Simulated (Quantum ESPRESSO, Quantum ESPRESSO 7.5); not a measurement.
## ZrO2, fluorite type, strained in the (001) plane: a series in biaxial strain in the plane

What law, if any, do the results for ZrO2, fluorite type, strained in the (001) plane follow against biaxial strain in the plane?

Method: plane-wave DFT, PBE, GBRV ultrasoft pseudopotentials, in Quantum ESPRESSO 7.5.

Report form: the programs' logs are mostly left out.

### Step 1. The starting structure

The structure is cubic, space group Fm-3m (No. 225). Conventional cell: a = 5.120 Å, b = 5.120 Å, c = 5.120 Å, α = 90.00°, β = 90.00°, γ = 90.00°. Zr has 8 O at 2.22 Å nearest. Nearest to O lie 4 Zr at 2.22 Å. Farther neighbours and most contacts between anions are not listed.

Structure file:

```cif
data_structure
_symmetry_space_group_name_H-M 'P 1'
_symmetry_Int_Tables_number 1
_cell_length_a 3.6204
_cell_length_b 3.6204
_cell_length_c 5.1200
_cell_angle_alpha 90.000
_cell_angle_beta 90.000
_cell_angle_gamma 90.000
_cell_volume 67.11
loop_
_atom_site_label
_atom_site_type_symbol
_atom_site_fract_x
_atom_site_fract_y
_atom_site_fract_z
_atom_site_occupancy
Zr1 Zr 0.00000 0.00000 0.00000 1
O2 O 0.50000 0.00000 0.25000 1
O3 O 0.00000 0.50000 0.25000 1
Zr4 Zr 0.50000 0.50000 0.50000 1
O5 O 0.50000 0.00000 0.75000 1
O6 O 0.00000 0.50000 0.75000 1
```

Set-up: The cubic cell is relaxed first; each member is held at its strain in the plane while the axis along [001] relaxes. pwcond (ikind = 0) gives the complex bands along [001] at three points across. Fixed occupations.

Members -2, -1, 0, 1 and 2 took the same steps and show in the table alone.

### Step 2. Variable-cell relaxation of the reference

The bulk crystal is relaxed in cell and atoms; the members are built on its lattice constants.

ref.vc.in

```
&control
  prefix = 'ref.vc'
  outdir = './out'
  pseudo_dir = './pseudo'
  nstep = 40
  forc_conv_thr = 0.001
  calculation = 'vc-relax'
/
&system
  ibrav = 0
  nat = 6
  ntyp = 2
  ecutwfc = 50
  ecutrho = 250
  occupations = 'fixed'
/
&electrons
  conv_thr = 1e-10
  mixing_beta = 0.6
  electron_maxstep = 120
/
&ions
/
&cell
  press_conv_thr = 0.2
/
ATOMIC_SPECIES
  Zr  91.2240  zr_pbe_v1.uspp.F.UPF
  O   15.9990  o_pbe_v1.2.uspp.F.UPF
CELL_PARAMETERS angstrom
  3.62038671967512 0.00000000000000 0.00000000000000
  0.00000000000000 3.62038671967512 0.00000000000000
  0.00000000000000 0.00000000000000 5.12000000000000
ATOMIC_POSITIONS crystal
  Zr  0.000000000000 0.000000000000 0.000000000000
  O   0.500000000000 0.000000000000 0.250000000000
  O   0.000000000000 0.500000000000 0.250000000000
  Zr  0.500000000000 0.500000000000 0.500000000000
  O   0.500000000000 0.000000000000 0.750000000000
  O   0.000000000000 0.500000000000 0.750000000000
K_POINTS automatic
  6 6 6 0 0 0
```

Started as:

```console
> OMP_NUM_THREADS=1 mpirun -n 4 pw.x -nk 4 -in ref.vc.in > ref.vc.out
```

Elapsed: 39 s, on 4 MPI ranks of AMD EPYC 9R14 (Zen 4), shared host; peak memory 0.42 GiB.

Little changed from the start: no atom moved by 0.005 Å and no cell edge by 0.1 %.

 The last row is no step: it is a fresh SCF in the final cell with a new plane-wave basis, +0 meV from the row before.

Read from the output:

- free energy: -4468.1871 eV
- valence top, on the run's zero: 12.01 eV

### Step 3. Variable-cell relaxation, -4 %

What the set-up leaves free in this member is relaxed.

m0.relax.in, as its differences from the input of step 2:

```diff
@@ -1,3 +1,3 @@
 &control
-  prefix = 'ref.vc'
+  prefix = 'm0.relax'
   outdir = './out'
@@ -24,3 +24,4 @@
 &cell
-  press_conv_thr = 0.2
+  cell_dofree = 'z'
+  press_conv_thr = 0.3
 /
@@ -30,5 +31,5 @@
 CELL_PARAMETERS angstrom
-  3.62038671967512 0.00000000000000 0.00000000000000
-  0.00000000000000 3.62038671967512 0.00000000000000
-  0.00000000000000 0.00000000000000 5.12000000000000
+  3.47232346464000 0.00000000000000 0.00000000000000
+  0.00000000000000 3.47232346464000 0.00000000000000
+  0.00000000000000 0.00000000000000 5.11520831100000
 ATOMIC_POSITIONS crystal
```

Started as:

```console
> OMP_NUM_THREADS=1 mpirun -n 4 pw.x -nk 4 -in m0.relax.in > m0.relax.out
```

Wall time 40 s (4 MPI ranks); peak memory 0.41 GiB.

The steps of the relaxation:

```csv
step,energy less that of the first step (eV),largest force (eV/Å),volume (Å³)
1,0.0000,0.0000,61.67
2,-0.0313,0.0000,62.72
3,-0.0313,0.0000,62.69
4,-0.0332,0.0000,62.69
```

```csv
"conventional cell, symmetrised",before,after,change
a (Å),3.472,3.472,+0.0 %
b (Å),3.472,3.472,+0.0 %
c (Å),5.115,5.199,+1.6 %
volume (Å³/atom),10.28,10.45,+1.6 %
```

Final coordinates:

```xyz
6
Lattice="3.4723 0.0000 0.0000 0.0000 3.4723 0.0000 0.0000 0.0000 5.1993" Properties=species:S:1:pos:R:3 pbc="T T T"
Zr    0.0000    0.0000    0.0000
O     1.7362    0.0000    1.2998
O     0.0000    1.7362    1.2998
Zr    1.7362    1.7362    2.5997
O     1.7362    0.0000    3.8995
O     0.0000    1.7362    3.8995
```

 The last row is no step: it is a fresh SCF in the final cell with a new plane-wave basis, -2 meV from the row before.

Numbers from this step:

```
free energy                    : -4467.7588 eV
valence top, on the run's zero : 13.35 eV
```

### Step 4. Ground state, -4 %

The self-consistent run of this member.

m0.scf.in

```
&control
  prefix = 'm0.scf'
  outdir = './out'
  pseudo_dir = './pseudo'
  calculation = 'scf'
  tprnfor = .true.
/
&system
  ibrav = 0
  nat = 6
  ntyp = 2
  ecutwfc = 40
  ecutrho = 200
  occupations = 'fixed'
  nbnd = 28
/
&electrons
  conv_thr = 1e-09
  mixing_beta = 0.6
  electron_maxstep = 120
/
ATOMIC_SPECIES
  Zr  91.2240  zr_pbe_v1.uspp.F.UPF
  O   15.9990  o_pbe_v1.2.uspp.F.UPF
CELL_PARAMETERS angstrom
  3.47232346500000 0.00000000000000 0.00000000000000
  0.00000000000000 3.47232346500000 0.00000000000000
  0.00000000000000 0.00000000000000 5.19932439200000
ATOMIC_POSITIONS crystal
  Zr  0.000000000000 0.000000000000 0.000000000000
  O   0.500000000000 0.000000000000 0.250000000100
  O   0.000000000000 0.500000000000 0.250000000100
  Zr  0.500000000000 0.500000000000 0.500000000000
  O   0.500000000000 0.000000000000 0.749999999900
  O   0.000000000000 0.500000000000 0.749999999900
K_POINTS automatic
  6 6 6 0 0 0
```

Started as:

```console
> OMP_NUM_THREADS=1 mpirun -n 4 pw.x -nk 4 -in m0.scf.in > m0.scf.out
```

The job ended after 8.6 s (4 MPI ranks; peak memory 0.34 GiB).

Numbers from this step:

| Item | Value |
| --- | --- |
| free energy | -4467.7393 eV |
| conduction bottom, on the run's zero | 16.23 eV |
| gap by band count | 2.876 eV |

### Step 5. Complex bands with pwcond.x, -4 %

pwcond with ikind = 0 solves for the decaying states at each energy.

m0.cbs.in

```
&inputcond
  outdir = './out'
  prefixl = 'm0.scf'
  band_file = 'm0.cbs'
  ikind = 0
  ewind = 4.0
  epsproj = 1e-05
  nz1 = 7
  energy0 = 5.55
  denergy = -0.15
/
3
  0.00000000 0.00000000 1.00000000
  0.50000000 0.00000000 1.00000000
  0.50000000 0.50000000 1.00000000
45
```

Started as:

```console
> OMP_NUM_THREADS=1 mpirun -n 4 pwcond.x -in m0.cbs.in > m0.cbs.out
```

The job ended after 67 s (4 MPI ranks; peak memory 0.3 GiB).

The run finished, but its numbers are not taken as the system's. The fault: open channels inside the gap, a failure of the reduced basis.

### Step 6. Relaxing cell and ions, -3 %

m1.relax.in

```
&control
  prefix = 'm1.relax'
  outdir = './out'
  pseudo_dir = './pseudo'
  nstep = 40
  forc_conv_thr = 0.001
  calculation = 'vc-relax'
/
&system
  ibrav = 0
  nat = 6
  ntyp = 2
  ecutwfc = 50
  ecutrho = 250
  occupations = 'fixed'
/
&electrons
  conv_thr = 1e-10
  mixing_beta = 0.6
  electron_maxstep = 120
/
&ions
/
&cell
  cell_dofree = 'z'
  press_conv_thr = 0.3
/
ATOMIC_SPECIES
  Zr  91.2240  zr_pbe_v1.uspp.F.UPF
  O   15.9990  o_pbe_v1.2.uspp.F.UPF
CELL_PARAMETERS angstrom
  3.50849350073000 0.00000000000000 0.00000000000000
  0.00000000000000 3.50849350073000 0.00000000000000
  0.00000000000000 0.00000000000000 5.11520831100000
ATOMIC_POSITIONS crystal
  Zr  0.000000000000 0.000000000000 0.000000000000
  O   0.500000000000 0.000000000000 0.250000000000
  O   0.000000000000 0.500000000000 0.250000000000
  Zr  0.500000000000 0.500000000000 0.500000000000
  O   0.500000000000 0.000000000000 0.750000000000
  O   0.000000000000 0.500000000000 0.750000000000
K_POINTS automatic
  6 6 6 0 0 0
```

Started as:

```console
> OMP_NUM_THREADS=1 mpirun -n 4 pw.x -nk 4 -in m1.relax.in > m1.relax.out
```

Wall time 35 s (4 MPI ranks); peak memory 0.41 GiB; 2.3 min of CPU time.

The steps of the relaxation:

```csv
step,energy less that of the first step (eV),largest force (eV/Å),volume (Å³)
1,0.0000,0.0000,62.97
2,-0.0163,0.0000,63.71
3,-0.0163,0.0000,63.72
4,-0.0176,0.0000,63.72
```

```csv
"conventional cell, symmetrised",before,after,change
a (Å),3.508,3.508,+0.0 %
b (Å),3.508,3.508,+0.0 %
c (Å),5.115,5.176,+1.2 %
volume (Å³/atom),10.49,10.62,+1.2 %
```

The relaxed structure:

```xyz
6
Lattice="3.5085 0.0000 0.0000 0.0000 3.5085 0.0000 0.0000 0.0000 5.1763" Properties=species:S:1:pos:R:3 pbc="T T T"
Zr    0.0000    0.0000    0.0000
O     1.7542    0.0000    1.2941
O     0.0000    1.7542    1.2941
Zr    1.7542    1.7542    2.5881
O     1.7542    0.0000    3.8822
O     0.0000    1.7542    3.8822
```

 The last row is no step: it is a fresh SCF in the final cell with a new plane-wave basis, -1 meV from the row before.

This step gave:

| Property | Result |
| --- | --- |
| free energy | -4467.9494 eV |
| valence top, on the run's zero | 13.00 eV |

### Step 7. Ground state, -3 %

m1.scf.in

```
&control
  prefix = 'm1.scf'
  outdir = './out'
  pseudo_dir = './pseudo'
  calculation = 'scf'
  tprnfor = .true.
/
&system
  ibrav = 0
  nat = 6
  ntyp = 2
  ecutwfc = 40
  ecutrho = 200
  occupations = 'fixed'
  nbnd = 28
/
&electrons
  conv_thr = 1e-09
  mixing_beta = 0.6
  electron_maxstep = 120
/
ATOMIC_SPECIES
  Zr  91.2240  zr_pbe_v1.uspp.F.UPF
  O   15.9990  o_pbe_v1.2.uspp.F.UPF
CELL_PARAMETERS angstrom
  3.50849350100000 0.00000000000000 0.00000000000000
  0.00000000000000 3.50849350100000 0.00000000000000
  0.00000000000000 0.00000000000000 5.17626177900000
ATOMIC_POSITIONS crystal
  Zr  0.000000000000 0.000000000000 0.000000000000
  O   0.500000000000 0.000000000000 0.249999998900
  O   0.000000000000 0.500000000000 0.249999998900
  Zr  0.500000000000 0.500000000000 0.500000000000
  O   0.500000000000 0.000000000000 0.750000001100
  O   0.000000000000 0.500000000000 0.750000001100
K_POINTS automatic
  6 6 6 0 0 0
```

Started as:

```console
> OMP_NUM_THREADS=1 mpirun -n 4 pw.x -nk 4 -in m1.scf.in > m1.scf.out
```

The job ended after 7.6 s (4 MPI ranks; peak memory 0.34 GiB).

Read from the output:

* free energy: -4467.9299 eV
* conduction bottom, on the run's zero: 16.03 eV
* gap by band count: 3.027 eV

### Step 8. Complex band structure, -3 %

m1.cbs.in, as its differences from the input of step 5:

```diff
@@ -2,4 +2,4 @@
   outdir = './out'
-  prefixl = 'm0.scf'
-  band_file = 'm0.cbs'
+  prefixl = 'm1.scf'
+  band_file = 'm1.cbs'
   ikind = 0
```

Started as:

```console
> OMP_NUM_THREADS=1 mpirun -n 4 pwcond.x -in m1.cbs.in > m1.cbs.out
```

Run time: 82 s. Hardware: 4 MPI ranks; peak memory 0.32 GiB.

K across = (0, 0) in the cell's reciprocal vectors; values within 0.0025 1/Å of each other count once, columns are sorted by size at each energy, a dash where no further value was kept. The Im kz of the slowest decaying states by energy, zero at the highest filled level of the SCF mesh:

```csv
energy (eV),decay 1 (Å⁻¹),decay 2 (Å⁻¹),decay 3 (Å⁻¹)
-1.05,0.037,0.651,0.974
-0.75,0.136,0.506,0.953
-0.60,0.162,0.355,0.942
-0.30,0.108,0.199,0.359
-0.15,0.147,0.213,0.427
0.00,0.175,0.225,0.474
0.15,0.198,0.235,0.511
0.30,0.218,0.244,0.54
0.60,0.249,0.257,0.585
0.75,0.261,0.602,0.829
1.05,0.267,0.282,0.631
1.20,0.268,0.29,0.643
1.50,0.265,0.304,0.663
1.65,0.262,0.31,0.671
1.95,0.251,0.318,0.684
2.10,0.242,0.321,0.668
2.40,0.215,0.325,0.619
2.55,0.196,0.325,0.591
2.85,0.13,0.324,0.526
3.00,0.052,0.323,0.487
3.30,0.317,0.385,0.7
3.45,0.139,0.311,0.678
3.75,0.302,0.632,0.703
3.90,0.295,0.609,0.701
4.20,0.234,0.277,0.563
4.35,0.266,0.296,0.541
4.65,0.24,0.374,0.496
4.80,0.134,0.223,0.402
5.10,0.18,0.344,0.432
5.25,0.151,0.402,0.411
5.55,0.033,0.367,0.483
```

### Step 9. Relaxing cell and ions, 3 %

m7.relax.in

```
&control
  prefix = 'm7.relax'
  outdir = './out'
  pseudo_dir = './pseudo'
  nstep = 40
  forc_conv_thr = 0.001
  calculation = 'vc-relax'
/
&system
  ibrav = 0
  nat = 6
  ntyp = 2
  ecutwfc = 50
  ecutrho = 250
  occupations = 'fixed'
/
&electrons
  conv_thr = 1e-10
  mixing_beta = 0.6
  electron_maxstep = 120
/
&ions
/
&cell
  cell_dofree = 'z'
  press_conv_thr = 0.3
/
ATOMIC_SPECIES
  Zr  91.2240  zr_pbe_v1.uspp.F.UPF
  O   15.9990  o_pbe_v1.2.uspp.F.UPF
CELL_PARAMETERS angstrom
  3.72551371727000 0.00000000000000 0.00000000000000
  0.00000000000000 3.72551371727000 0.00000000000000
  0.00000000000000 0.00000000000000 5.11520831100000
ATOMIC_POSITIONS crystal
  Zr  0.000000000000 0.000000000000 0.000000000000
  O   0.500000000000 0.000000000000 0.250000000000
  O   0.000000000000 0.500000000000 0.250000000000
  Zr  0.500000000000 0.500000000000 0.500000000000
  O   0.500000000000 0.000000000000 0.750000000000
  O   0.000000000000 0.500000000000 0.750000000000
K_POINTS automatic
  6 6 6 0 0 0
```

Started as:

```console
> OMP_NUM_THREADS=1 mpirun -n 4 pw.x -nk 4 -in m7.relax.in > m7.relax.out
```

It took 39 s on 4 MPI ranks; peak memory 0.43 GiB.

Step by step:

```csv
step,energy less that of the first step (eV),largest force (eV/Å),volume (Å³)
1,0.0000,0.0000,71.00
2,-0.0094,0.0000,70.45
3,-0.0098,0.0000,70.31
4,-0.0087,0.0000,70.31
```

```csv
"conventional cell, symmetrised",before,after,change
a (Å),3.726,3.726,-0.0 %
b (Å),3.726,3.726,-0.0 %
c (Å),5.115,5.065,-1.0 %
volume (Å³/atom),11.83,11.72,-1.0 %
```

The relaxed structure:

```xyz
6
Lattice="3.7255 0.0000 0.0000 0.0000 3.7255 0.0000 0.0000 0.0000 5.0655" Properties=species:S:1:pos:R:3 pbc="T T T"
Zr    0.0000    0.0000    0.0000
O     1.8628    0.0000    1.2664
O     0.0000    1.8628    1.2664
Zr    1.8628    1.8628    2.5327
O     1.8628    0.0000    3.7991
O     0.0000    1.8628    3.7991
```

 The last row is no step: it is a fresh SCF in the final cell with a new plane-wave basis, +1 meV from the row before.

Numbers from this step:

```
free energy                    : -4467.9859 eV
valence top, on the run's zero : 11.51 eV
```

### Step 10. Ground state, 3 %

m7.scf.in

```
&control
  prefix = 'm7.scf'
  outdir = './out'
  pseudo_dir = './pseudo'
  calculation = 'scf'
  tprnfor = .true.
/
&system
  ibrav = 0
  nat = 6
  ntyp = 2
  ecutwfc = 40
  ecutrho = 200
  occupations = 'fixed'
  nbnd = 28
/
&electrons
  conv_thr = 1e-09
  mixing_beta = 0.6
  electron_maxstep = 120
/
ATOMIC_SPECIES
  Zr  91.2240  zr_pbe_v1.uspp.F.UPF
  O   15.9990  o_pbe_v1.2.uspp.F.UPF
CELL_PARAMETERS angstrom
  3.72551371700000 0.00000000000000 0.00000000000000
  0.00000000000000 3.72551371700000 0.00000000000000
  0.00000000000000 0.00000000000000 5.06547017200000
ATOMIC_POSITIONS crystal
  Zr  0.000000000000 0.000000000000 0.000000000000
  O   0.500000000000 0.000000000000 0.250000006400
  O   0.000000000000 0.500000000000 0.250000006400
  Zr  0.500000000000 0.500000000000 0.500000000000
  O   0.500000000000 0.000000000000 0.749999993600
  O   0.000000000000 0.500000000000 0.749999993600
K_POINTS automatic
  6 6 6 0 0 0
```

Started as:

```console
> OMP_NUM_THREADS=1 mpirun -n 4 pw.x -nk 4 -in m7.scf.in > m7.scf.out
```

Wall time 8.1 s (4 MPI ranks); peak memory 0.35 GiB.

Read from the output:

| Property | Result |
| --- | --- |
| free energy | -4467.9671 eV |
| conduction bottom, on the run's zero | 14.25 eV |
| gap by band count | 2.738 eV |

### Step 11. Complex band structure, 3 %

m7.cbs.in, as its differences from the input of step 8:

```diff
@@ -2,4 +2,4 @@
   outdir = './out'
-  prefixl = 'm1.scf'
-  band_file = 'm1.cbs'
+  prefixl = 'm7.scf'
+  band_file = 'm7.cbs'
   ikind = 0
```

Started as:

```console
> OMP_NUM_THREADS=1 mpirun -n 4 pwcond.x -in m7.cbs.in > m7.cbs.out
```

The job ended after 80 s (4 MPI ranks; peak memory 0.31 GiB).

K across = (0, 0) in the cell's reciprocal vectors; values within 0.0025 1/Å of each other count once, columns are sorted by size at each energy, a dash where no further value was kept. The Im kz of the slowest decaying states by energy, zero at the highest filled level of the SCF mesh:

```csv
energy (eV),decay 1 (Å⁻¹),decay 2 (Å⁻¹),decay 3 (Å⁻¹)
-1.05,0.344,0.946,1.02
-0.90,0.934,1.01,1.23
-0.75,0.297,0.922,0.996
-0.45,0.024,0.445,0.897
-0.30,0.099,0.488,0.884
-0.15,0.136,0.523,0.871
0.00,0.014,0.163,0.551
0.15,0.104,0.184,0.576
0.45,0.175,0.216,0.615
0.60,0.198,0.229,0.631
0.75,0.218,0.24,0.645
0.90,0.235,0.248,0.657
1.05,0.25,0.256,0.668
1.20,0.261,0.678,0.727
1.50,0.269,0.283,0.686
1.65,0.27,0.291,0.664
1.80,0.269,0.298,0.641
1.95,0.266,0.304,0.616
2.10,0.261,0.309,0.566
2.40,0.241,0.316,0.42
2.55,0.223,0.316,0.489
2.70,0.145,0.195,0.319
2.85,0.151,0.319,0.397
3.00,0.047,0.318,0.335
3.30,0.07,0.313,0.468
3.45,0.309,0.448,0.72
3.60,0.304,0.43,0.718
3.75,0.071,0.298,0.413
3.90,0.205,0.29,0.398
4.05,0.269,0.281,0.384
4.35,0.256,0.275,0.344
4.50,0.241,0.341,0.347
4.65,0.222,0.325,0.388
4.80,0.199,0.309,0.404
4.95,0.17,0.291,0.417
5.25,0.064,0.247,0.435
5.40,0.219,0.442,0.563
5.55,0.185,0.447,0.583
```

[end of part 1 of 2]

[Logs are printed without paths, hosts, clocks, repeated set-up lines and the standing remarks that a program may print on its own settings, such as how far it seeks lower states.]

[Hosts, paths, dates, database ids (printed as entryN), source tags and the programs' standing remarks are cut or masked in the printed files.]

[Maps of the electrostatic potential energy from the unnamed code leave out the sawtooth potential of an applied field or a dipole correction, so their vacuum need not be flat; planar profiles and work functions include it.]
